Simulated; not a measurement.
# Quasiparticle gap of MoSTe/WSe2 (heterobilayer)

Aim: the quasiparticle gap of MoSTe/WSe2 (heterobilayer), starting from LDA.

Calculated with an electronic-structure code; LDA, then G0W0 on it, plane waves, PAW.

### 1. Starting point

The cell holds 6 atoms: 1 Mo, 1 S, 1 Te, 1 W and 2 Se. Its edges and angles: a = 3.270 Å, b = 3.270 Å, c = 43.900 Å, α = 90.0°, β = 90.0°, γ = 120.0°. Regions: layer 1 (MoSTe), 3 atoms (1 Mo, 1 S and 1 Te); layer 2 (WSe2), 3 atoms (1 W and 2 Se). Vacuum lies along c.

The structure was relaxed with LDA. The runs that relaxed it are not among those shown. Spin-orbit coupling is left out unless a step names it. The Coulomb interaction is cut off across the vacuum.

### 2. Bands along the symmetry lines

Levels along a band path, at the cheap level, show where the edges lie and whether the meshes to come will hold them.

This step: DFT, LDA, plane waves, PAW; PAW set soft_1.

Contents of input.yaml:

```yaml
crystal:
  lattice:
    - [3.2699375088, 0.0, 0.0]
    - [-1.6349687544, 2.8318489514, 0.0]
    - [0.0, 0.0, 43.9]
  atoms:
    - { symbol: Mo, position: [0.3333333333, 0.6666666667, 0.4252716979] }
    - { symbol: S, position: [0.6666666667, 0.3333333333, 0.4587684496] }
    - { symbol: Te, position: [0.6666666667, 0.3333333333, 0.3820193645] }
    - { symbol: W, position: [0.3333333333, 0.6666666667, 0.5802566344] }
    - { symbol: Se, position: [0.6666666667, 0.3333333333, 0.6179806355] }
    - { symbol: Se, position: [0.6666666667, 0.3333333333, 0.5424988879] }
  periodic: [true, true, false]
kpoints:
  mp_grid: { grid: [6, 6, 1] }
  band_path:
    path:
      - [0, 0, 0]
      - [0.5, 0, 0]
      - [0.3333333333333, 0.3333333333333, 0]
      - [0, 0, 0]
    npoints: 10
hamiltonian:
  xc: lda
  pseudopotentials: { kind: paw, paw: { folder: soft_1 }, xc_functional: pbe }
scf:
  occupations: { method: fermi_dirac, width: 0.02 }
  n_extra_bands: 6
output:
  eigenvalues: true
  write_density: true
  write_potential: true
  elf: true
  volumetric_format: npy
```

On the command line:

```
dft run input.yaml --threads 4 --pin off --max-ram 17510MiB --backend cpu --events-out ev --progress --plain --runs-dir out
```

Numbers of over 12 decimals in the logs are rounded to 6 here.

The program printed:

```text
scf.n_extra_bands = 6 over 41 filled bands (N_el = 82.0): the run solves 47 bands
Engine: dft, aarch64-unknown-linux-gnu
Pseudopotentials: kind: paw
Pseudopotential: Mo, paw, valence charge 14, recommended cutoff 420 eV (normal), soft_1/Mo.paw
Pseudopotential: S, paw, valence charge 6, recommended cutoff 420 eV (normal), soft_1/S.paw
Pseudopotential: Te, paw, valence charge 16, recommended cutoff 420 eV (normal), soft_1/Te.paw
Pseudopotential: W, paw, valence charge 14, recommended cutoff 420 eV (normal), soft_1/W.paw
Pseudopotential: Se, paw, valence charge 16, recommended cutoff 420 eV (normal), soft_1/Se.paw
Functional definition: SPW92
  exchange = slater_x
  correlation = pw_c
Crystal: 6 atoms, lattice volume = 406.513 Å³
Basis set: ecut = 420 eV, 8091 PW (Γ)
Bands: 47, of which v1, the nominal top of the filled ones, is band 41 counted from 1 (40 counted from 0)
Symmetry: 6 space group operations
Space group: P3m1 (ITA 156), of the structure as read, at distance tolerance 7.4e-5 Å
k-points: 7 of 36 (time reversal used)
Non-local potential: Mo, projectors of the file, l = 0: 3, l = 1: 2, l = 2: 2, l = 3: 1
Non-local potential: S, projectors of the file, l = 0: 2, l = 1: 2, l = 2: 1
Non-local potential: Te, projectors of the file, l = 0: 2, l = 1: 2, l = 2: 2, l = 3: 1
Non-local potential: W, projectors of the file, l = 0: 3, l = 1: 2, l = 2: 2, l = 3: 1
Non-local potential: Se, projectors of the file, l = 0: 2, l = 1: 2, l = 2: 3, l = 3: 1
PAW form: soft (Blöchl's): semilocal exchange-correlation on the pseudo side does not see the compensation charge
PAW frozen core: Mo, regenerated for the run's functional, and the local potential with it (the file was generated under x = pbe(κ = 0.804, μ = 0.219515), c = pbe(β = 0.066725))
PAW frozen core: S, regenerated for the run's functional, and the local potential with it (the file was generated under x = pbe(κ = 0.804, μ = 0.219515), c = pbe(β = 0.066725))
PAW frozen core: Te, regenerated for the run's functional, and the local potential with it (the file was generated under x = pbe(κ = 0.804, μ = 0.219515), c = pbe(β = 0.066725))
PAW frozen core: W, regenerated for the run's functional, and the local potential with it (the file was generated under x = pbe(κ = 0.804, μ = 0.219515), c = pbe(β = 0.066725))
PAW frozen core: Se, regenerated for the run's functional, and the local potential with it (the file was generated under x = pbe(κ = 0.804, μ = 0.219515), c = pbe(β = 0.066725))
PAW one-centre angular grid: Mo, 590 points (default); XC on 64 Gauss nodes
PAW one-centre angular grid: S, 110 points (default); XC on 64 Gauss nodes
PAW one-centre angular grid: Te, 590 points (default); XC on 64 Gauss nodes
PAW one-centre angular grid: W, 590 points (default); XC on 64 Gauss nodes
PAW one-centre angular grid: Se, 590 points (default); XC on 64 Gauss nodes
Initial wavefunctions: pseudopotential atomic-orbital guess
Functional: x = slater, c = lda
SCF iter   1: F=—  HF=-33441.779211 eV  |F-HF|=—  |Δ(HF+E_count)|=         —  Δρ=2.88e-2  dr2=6.18e0  ethr=3.10e-3  ⟨swp⟩=16.4  Hψ=2000  notcnv=0
preconditioner: auto → Resta (q_TF=auto, 2.089 Å⁻¹)  ε∞=2.9  [insulator: Δε(μ)=0.900 eV  Ē_g=7.997 eV  σ=0.020 eV  W_gap=1.00  n_scr=28 (ndim 8)  ℏωp=11.1 eV  f_vac=0.674  D(μ)=0.00/eV (n_scr^D=0)  ε∞_Penn≈2.9  vacuum switching on, ρ_ref=4.6e-3 e/Å³]
SCF iter   2: F=—  HF=-33440.942790 eV  |F-HF|=—  |Δ(HF+E_count)|=   8.36e-1  Δρ=2.31e-2  dr2=5.42e1  ethr=3.10e-3  ⟨swp⟩=4.9  Hψ=891  notcnv=0  defer=7  recentre
preconditioner: auto → LDOS  [metal: Δε(μ)=0.036 eV  Ē_g=7.425 eV  σ=0.020 eV  W_gap=0.36  n_scr=28 (ndim 8)  ℏωp=11.1 eV  f_vac=0.673  D(μ)=15.04/eV (n_scr^D=150)  β→1.0]
SCF iter   3: F=—  HF=-33440.783203 eV  |F-HF|=—  |Δ(HF+E_count)|=   1.60e-1  Δρ=1.78e-2  dr2=2.49e0  ethr=3.10e-3  ⟨swp⟩=4.9  Hψ=703  notcnv=0  defer=8
SCF iter   4: F=—  HF=-33440.740716 eV  |F-HF|=—  |Δ(HF+E_count)|=   4.25e-2  Δρ=1.13e-2  dr2=7.40e0  ethr=3.04e-3  ⟨swp⟩=4.3  Hψ=659  notcnv=0  defer=9  recentre
SCF iter   5: F=—  HF=-33440.254182 eV  |F-HF|=—  |Δ(HF+E_count)|=   4.87e-1  Δρ=2.85e-3  dr2=1.41e-1  ethr=3.04e-3  ⟨swp⟩=3.4  Hψ=597  notcnv=0  defer=9
SCF iter   6: F=—  HF=-33440.369819 eV  |F-HF|=—  |Δ(HF+E_count)|=   1.16e-1  Δρ=7.11e-3  dr2=1.52e0  ethr=1.72e-4  ⟨swp⟩=6.4  Hψ=851  notcnv=0  defer=8
SCF iter   7: F=—  HF=-33440.238497 eV  |F-HF|=—  |Δ(HF+E_count)|=   1.31e-1  Δρ=1.24e-3  dr2=1.02e-1  ethr=1.72e-4  ⟨swp⟩=5.9  Hψ=744  notcnv=0  defer=9
SCF iter   8: F=—  HF=-33440.233639 eV  |F-HF|=—  |Δ(HF+E_count)|=   4.86e-3  Δρ=8.44e-4  dr2=2.40e-2  ethr=1.24e-4  ⟨swp⟩=3.4  Hψ=536  notcnv=0  defer=10
SCF iter   9: F=—  HF=-33440.231781 eV  |F-HF|=—  |Δ(HF+E_count)|=   1.86e-3  Δρ=4.13e-4  dr2=1.37e-2  ethr=2.92e-5  ⟨swp⟩=3.1  Hψ=532  notcnv=0  defer=10
SCF iter  10: F=—  HF=-33440.229850 eV  |F-HF|=—  |Δ(HF+E_count)|=   1.93e-3  Δρ=4.37e-4  dr2=4.69e-3  ethr=1.67e-5  ⟨swp⟩=4.0  Hψ=493  notcnv=0  defer=10
SCF iter  11: F=—  HF=-33440.229123 eV  |F-HF|=—  |Δ(HF+E_count)|=   7.27e-4  Δρ=1.53e-4  dr2=1.02e-3  ethr=5.72e-6  ⟨swp⟩=2.9  Hψ=517  notcnv=0  defer=9
SCF iter  12: F=—  HF=-33440.228854 eV  |F-HF|=—  |Δ(HF+E_count)|=   2.68e-4  Δρ=7.92e-5  dr2=3.71e-5  ethr=1.24e-6  ⟨swp⟩=3.3  Hψ=537  notcnv=0  defer=9
SCF iter  13: F=—  HF=-33440.228634 eV  |F-HF|=—  |Δ(HF+E_count)|=   2.20e-4  Δρ=2.05e-5  dr2=3.03e-6  ethr=4.52e-8  ⟨swp⟩=3.4  Hψ=606  notcnv=0  defer=9
SCF iter  14: F=—  HF=-33440.228635 eV  |F-HF|=—  |Δ(HF+E_count)|=   9.49e-7  Δρ=6.09e-6  dr2=1.79e-7  ethr=3.70e-9  ⟨swp⟩=3.0  Hψ=614  notcnv=0  defer=9
SCF iter  15: F=-33440.228635 eV  HF=-33440.228635 eV  |F-HF|=5.23e-8  |Δ(HF+E_count)|=   5.30e-8  Δρ=2.31e-6  dr2=6.37e-8  ethr=1.22e-10  ⟨swp⟩=17.7  Hψ=1472  notcnv=0
SCF 1 converged in 15 iterations: F = -33440.228635 eV  dr2 = 6.37e-8
  greatest PAW one-centre occupation: 1.000 electrons in one spin orbital (limit 2), on the Se atom at site 4 (counted from 0), in its partial waves of l = 2
NSCF: frozen V_eff on 31 k-points
WARN: The output density's exchange-correlation potential varies sharply where the density is thin. Do not read a vacuum level from v_tot or v_xc, or from such a field of the output density. On a cell that repeats whose density bears no net charge and no dipole along the vacuum's axis use v_es (v_loc + v_h of the components); under efield.dipole_correction with no amplitude use v_es + v_field, which holds any externa [...]
SCF converged after 15 iterations
Free energy (F): -33440.228635 eV
Harris-Foulkes:  -33440.228635 eV  (|F-HF|=5.23e-8)
Internal energy: -33440.228634 eV  (E = F + TS)
E sigma→0 (E₀):  -33440.228634 eV
Entropy (-TS):   -0.000000 eV (-0.000 meV/atom)
Fermi energy:    -4.433754 eV
--- Per-component energies (eV) ---
  E_band       = -2620.680924
  E_kinetic    = 1353.681044
  E_local      = -434994.409244  (includes V_loc(G=0)·N_el)
  E_nonlocal   = -457.909425
  E_hartree    = 216714.312917
  E_xc         = -823.493653
  E_vxc        = -821.065921  (∫ρ·V_xc dr)
  E_paw        = -20612.955968  (= ΣΔE_a)
  E_vpaw       = -1129.630068  (= ΣTr[D̂ρ^β])
  E_aug_tail   = -0.000495  (compensation charges beyond the density's cutoff)
  E_ewald      = 205374.523564
  E_core_change = 6.022625  (= ΣΔE_core)
  E_smearing   = -0.000000  (= −TS)
  E_closure    = -0.000000  (closes the sum)
  Σ components = -33440.228635   (vs F -33440.228635, Δ=0.00e0)
--- Band table (eV; the first three rows and the last of 7) ---
  k-point 0: bands = [... 37 lower, -5.9368, -5.9368, -5.4940, -4.8112, -2.5661 (-2.5660°), -2.5661 (-2.5660°), -1.6377, -1.6377, ... 2 higher]
  k-point 1: bands = [... 37 lower, -6.4641, -6.0740, -5.5564, -5.1583, -3.2928, -2.8445, -2.5896, -2.4091, ... 2 higher]
  k-point 2: bands = [... 37 lower, -6.2499, -6.0973, -5.9362, -5.9064, -3.9172, -3.3021, -2.5850, -2.3261, ... 2 higher]
  k-point 6: bands = [... 37 lower, -7.5208, -6.9672, -5.6930, -4.7164, -4.0393, -3.1681, -3.0634, -2.2488, ... 2 higher]
  ° read free of the cell's end (the report's vacuum.weakly_bound_levels)
```

Wall time 11 s (4 threads of Arm Neoverse V2, shared host); peak memory 0.98 GiB; 44 s of CPU time.

Reading the cycles: dr2 is the Hartree energy of the density residual (eV), the measure of convergence; HF is the Harris–Foulkes estimate of the energy, which meets the free energy F at convergence.

Numbers from this step:

```yaml
filled_bands: 41
gap: 0.5433 eV
valence_top_at: K
conduction_bottom_at: k = (0.200, 0.200, 0.000)
least_direct_gap: 0.6771 eV
cell_height: 43.90 Å
thickness_between_outer_atoms: 10.36 Å
ionisation_potential_top_face: 5.382 eV
electron_affinity_top_face: 4.839 eV
```

The gap is indirect, with the least direct gap 0.13 eV higher.

The electronic bands at the labelled points (eV, zero at the top of the highest nominally filled band):

```tsv
point	band 38	band 39	band 40	band 41	band 42	band 43	band 44	band 45
Γ	-1.22	-1.22	-0.78	-0.09	2.15	2.15	3.08	3.08
halfway	-1.66	-1.58	-1.23	-0.91	0.80	1.74	1.86	2.31
M	-1.40	-1.05	-0.93	-0.85	1.26	1.28	2.51	2.71
halfway	-2.63	-2.08	-0.98	-0.36	0.97	1.72	2.26	2.34
K	-2.80	-2.25	-0.98	0.00	0.68	1.55	1.65	2.47
halfway	-2.01	-1.30	-1.00	-0.78	0.59	1.45	1.62	2.03
Γ	-1.22	-1.22	-0.78	-0.09	2.15	2.15	3.08	3.08
```

Valence density in the ca plane at fractional y = 0.333, with atoms of S and Te and Se within 0.2 Å of it. It is the smooth field of the valence electrons, not physical close to the nuclei.

Ten steps, logarithmic in the rise over the least value, from '0' (0 e/Å³) to '9' (42 e/Å³), each cell a mean:
```
00000000000012332111111222100000122211111122
00000000000014664210112222210001257621111257
00000000000125775210112212210001279831101269
00000000000013564211112222210001257521111247
00000000000011232111111221100000122211111122
00000000000000111111111110000000001111111111
00000000000000000011211000000000000011221100
00000000000000111111111110000000001111111111
```
Columns run along c (16.0 Å, from fractional 0.26 to 0.62 of the cell), rows up along a (3.3 Å). Atoms in or near the plane, at fractional coordinates: S at (0.46, 0.67), Te at (0.38, 0.67), Se at (0.62, 0.67), Se at (0.54, 0.67).

Electrostatic potential energy in the ca plane at fractional y = 0.333, with atoms of S and Te and Se within 0.2 Å of it. With pseudopotentials it is smooth inside the atoms' cores, unlike the true potential.

Ten even steps from '0' (-40 eV) to '9' (1 eV), each cell a mean:
```
99998731136887774368999997545787787545799999
99998416613788730005999974685478874586489999
99998239932788710004899974897478874798479999
99998415414788730016999985575578874575589999
99998742247777775468999997555777777555799999
99999887778755688899999999888865578888999999
99999988888644678999999999998864468899999999
99999877778766788899999999888876578888999999
```
Columns run along c (16.0 Å, from fractional 0.32 to 0.68 of the cell; values clipped at the 3rd and 97th percentile), rows up along a (3.3 Å). Atoms in or near the plane, at fractional coordinates: S at (0.46, 0.67), Te at (0.38, 0.67), Se at (0.62, 0.67), Se at (0.54, 0.67).

### 3. The quasiparticle correction

Now the one-shot GW correction: screening in the RPA, then the self-energy of the levels asked for. This step takes PAW set soft_1 files.

This step: G0W0 on LDA, plane waves, PAW; PAW set soft_1.

input.yaml, the sections that differ from step 2:

```yaml
kpoints:
  mp_grid: { grid: [6, 6, 1] }
scf:
  occupations: { method: fixed }
  convergence: { dr2_threshold: 1.0e-10 }
gw:
  n_empty_bands: 599
  ecut_chi: 75.0
  qp_bands: [v2, c2]
  qp_kpoints: band_edges
  screening: { model: contour_deformation }
# crystal, hamiltonian: as in step 2
# output: removed
```

The program printed:

```text
[...]
Crystal: 6 atoms, lattice volume = 406.513 Å³
Basis set: ecut = 420 eV, 8091 PW (Γ)
Bands: 50, of which v1, the nominal top of the filled ones, is band 41 counted from 1 (40 counted from 0)
Symmetry: 6 space group operations
[...]
k-points: 7 of 36 (time reversal used)
[...]
SCF iter   1: F=—  HF=-33441.778667 eV  |F-HF|=—  |Δ(HF+E_count)|=         —  Δρ=2.89e-2  dr2=6.18e0  ethr=3.10e-3  ⟨swp⟩=6.9  Hψ=1602  notcnv=0  defer=41
[...]
SCF iter  22: F=-33440.228635 eV  HF=-33440.228635 eV  |F-HF|=7.28e-10  |Δ(HF+E_count)|=  1.46e-11  Δρ=3.80e-8  dr2=9.66e-12  ethr=1.00e-12  ⟨swp⟩=21.0  Hψ=1987  notcnv=0
SCF 1 converged in 22 iterations: F = -33440.228635 eV  dr2 = 9.66e-12
[...]
NSCF: frozen V_eff on 7 k-points
G₀W₀ screening: q 1/7
[... further progress lines ...]
SCF converged after 22 iterations
Free energy (F): -33440.228635 eV
[...]
Internal energy: -33440.228635 eV  (E = F + TS)
E sigma→0 (E₀):  -33440.228635 eV
Fermi energy:    -4.716458 eV
[...]
--- Band table (eV; the first three rows and the last of 7) ---
  k-point 0: bands = [... 37 lower, -5.9368, -5.9368, -5.4940, -4.8112, -2.5661 (-2.5661°), -2.5661 (-2.5661°), -1.6377 (-1.6377°), -1.6377 (-1.6377°), ... 5 higher]
  k-point 1: bands = [... 37 lower, -6.4641, -6.0740, -5.5564, -5.1583, -3.2927, -2.8445, -2.5896, -2.4091, ... 5 higher]
  k-point 2: bands = [... 37 lower, -6.2499, -6.0973, -5.9363, -5.9065, -3.9172, -3.3021, -2.5850, -2.3261, ... 5 higher]
  k-point 6: bands = [... 37 lower, -7.5207, -6.9672, -5.6930, -4.7165, -4.0393, -3.1681, -3.0634, -2.2488, ... 5 higher]
  ° read free of the cell's end (the report's vacuum.weakly_bound_levels)
--- G₀W₀: contour deformation, 8 samples at zero and on the imaginary axis and 1 off it, 36 q-points, 599 empty bands' worth ---
  eigenvalues of the whole cell's RPA ε∞ on this k-mesh (on a slab, of 1 + 4πα/V) = 1.2567, 5.7948, 5.7948; static W/v taken at q = 0 is 0.321312
  bands read: the sum over 640 bands ends inside a degenerate multiplet in 1 slot, whose members it reads at an even weight; the widest, k=0: bands 640 to 641 (counted from 1) at 1/2 each
  gw.qp_kpoints: band_edges: 7 of 7 stored k-points solved, in 1 pass; an edge of the gap read off the rows below is read off those points alone
    ik  band        ε_KS         Σx   Σc(E_QP)       V_xc       Z   E_QP_lin       E_QP  E_QP is
     0    40     -5.4940   -17.8017     0.9745   -16.9185  0.7222    -5.4030    -5.4028  root
     0    41     -4.8112   -18.7611     0.7349   -18.1746  0.7323    -4.6633    -4.6629  root
     0    42     -2.5661   -13.8146    -4.0877   -18.6151  0.7099    -1.8322    -1.8533  root
     0    43     -2.5661   -13.8146    -4.0877   -18.6151  0.7099    -1.8322    -1.8533  root
     1    40     -5.5564   -18.3918     1.2366   -17.2197  0.7241    -5.4920    -5.4918  root
     1    41     -5.1583   -18.9956     0.9575   -18.1760  0.7311    -5.0208    -5.0205  root
     1    42     -3.2927   -12.9003    -3.7680   -17.3648  0.7301    -2.5779    -2.5962  root
     1    43     -2.8445   -13.2952    -4.0854   -18.1211  0.7278    -2.0854    -2.1040  root
     2    40     -5.9363   -18.4639     1.3011   -17.2353  0.7227    -5.8639    -5.8638  root
     2    41     -5.9065   -19.1794     1.7433   -17.4245  0.7360    -5.9181    -5.9181  root
     2    42     -3.9172   -13.6001    -3.8383   -18.1778  0.7243    -3.1588    -3.1778  root
     2    43     -3.3021   -14.9077    -3.9574   -19.6410  0.7107    -2.5041    -2.5262  root
     3    40     -5.6444   -17.8548     1.3436   -16.4709  0.7372    -5.6847    -5.6846  root
     3    41     -5.5695   -18.5133     1.7170   -16.7312  0.7447    -5.6347    -5.6346  root
     3    42     -3.4536   -16.4193    -4.2992   -21.6191  0.7017    -2.5190    -2.5530  root
     3    43     -3.4354   -13.8526    -4.2741   -18.8690  0.7102    -2.6670    -2.6931  root
     4    40     -5.7118   -18.8045     1.3433   -17.5433  0.7261    -5.6297    -5.6295  root
     4    41     -5.5003   -19.4506     1.1623   -18.4275  0.7270    -5.3616    -5.3611  root
     4    42     -4.1291   -13.5354    -3.5043   -17.7614  0.7322    -3.3924    -3.4074  root
     4    43     -3.2681   -14.2899    -4.1514   -19.2123  0.7124    -2.4718    -2.4971  root
     5    40     -5.8081   -18.4051     0.8331   -17.7670  0.7200    -5.6141    -5.6131  root
     5    41     -5.2325   -18.5615     0.9523   -17.7146  0.7370    -5.1270    -5.1271  root
     5    42     -3.8306   -14.2076    -3.8095   -18.7601  0.7190    -3.0675    -3.0876  root
     5    43     -3.1383   -15.7365    -4.4817   -21.0651  0.6962    -2.2582    -2.2913  root
     6    40     -5.6930   -18.3593     0.4400   -18.1926  0.7193    -5.4211    -5.4197  root
     6    41     -4.7165   -18.5472     0.4762   -18.2410  0.7368    -4.5470    -4.5465  root
     6    42     -4.0393   -15.6003    -3.8933   -20.3256  0.7110    -3.1832    -3.2074  root
     6    43     -3.1681   -13.3156    -4.0190   -18.0792  0.7222    -2.4043    -2.4236  root
```

It took 11 min on 4 threads; peak memory 7.4 GiB.

This step gave:

* bands summed: 640
* plane waves in the screening matrix: 565
* q-points in the mesh: 36
* G0W0 gap on the mesh: 1.139 eV
* k of the valence top: 0.3333, 0.3333, 0
* k of the conduction bottom: 0.1667, 0.1667, 0
* starting gap on the mesh: 0.5873 eV
* Z at the valence top: 0.7368
* Z at the conduction bottom: 0.7322
* least direct G0W0 gap on the computed points: 1.339 eV

The gap on the mesh goes from 0.59 eV to 1.14 eV, a correction of +0.55 eV. Between the two edge states, bare exchange in place of the xc potential would open the gap by 4.53 eV, and correlation takes back 3.98 eV. The start differs from the 0.54 eV found before because this mesh misses an edge.

Limits: finite bands, cutoff and mesh; coarse mesh for a sheet; no spin-orbit coupling. v1 is the top filled band, c1 the lowest empty one. Levels before and after the correction, in eV, zero at the valence-band top of each column:

```tsv
	conduction bottom	valence top
Kohn-Sham	0.59	0.00
G0W0	1.14	0.00
```

```tsv
	level	occupation	energy (eV)
Kohn-Sham	(0.167 0.167 0) v2	2	-0.995
Kohn-Sham	(0.167 0.167 0) v1	2	-0.784
Kohn-Sham	(0.167 0.167 0) c1	0	0.587
Kohn-Sham	(0.167 0.167 0) c2	0	1.448
Kohn-Sham	(0.333 0.333 0) v2	2	-0.977
Kohn-Sham	(0.333 0.333 0) v1	2	0.000
Kohn-Sham	(0.333 0.333 0) c1	0	0.677
Kohn-Sham	(0.333 0.333 0) c2	0	1.548
G0W0	(0.167 0.167 0) v2	2	-1.083
G0W0	(0.167 0.167 0) v1	2	-0.815
G0W0	(0.167 0.167 0) c1	0	1.139
G0W0	(0.167 0.167 0) c2	0	2.049
G0W0	(0.333 0.333 0) v2	2	-0.873
G0W0	(0.333 0.333 0) v1	2	0.000
G0W0	(0.333 0.333 0) c1	0	1.339
G0W0	(0.333 0.333 0) c2	0	2.123
```

The parts of the quasiparticle energy at the two band edges (eV; QP = start + Σx + Σc − Vxc):

```tsv
run	edge	start	Σx	Σc	Vxc	Z	QP
G0W0	valence top	-4.72	-18.55	0.48	-18.24	0.74	-4.55
G0W0	conduction bottom	-4.13	-13.54	-3.50	-17.76	0.73	-3.41
```

The mesh misses an edge: the LDA gap is 0.59 eV on it and 0.54 eV over path and its own mesh together. Taking the shift of +0.55 eV as rigid gives 1.10 eV for the zone.

[end of part 1 of 2]

[Paths, hosts, dates, memory and timing lines, banners, echoed tables and standing remarks are left out of the program output.]

[Logs are printed without paths, hosts, clocks, repeated set-up lines and the standing remarks that a program may print on its own settings, such as how far it seeks lower states.]

[Runs of the session that timed out or met a known fault of the program may be left out.]

[Cells called generated may have been cut or substituted from an entry of the Crystallography Open Database or the Materials Project.]

[Hosts, paths, dates, database ids (printed as entryN), source tags and the programs' standing remarks are cut or masked in the printed files.]
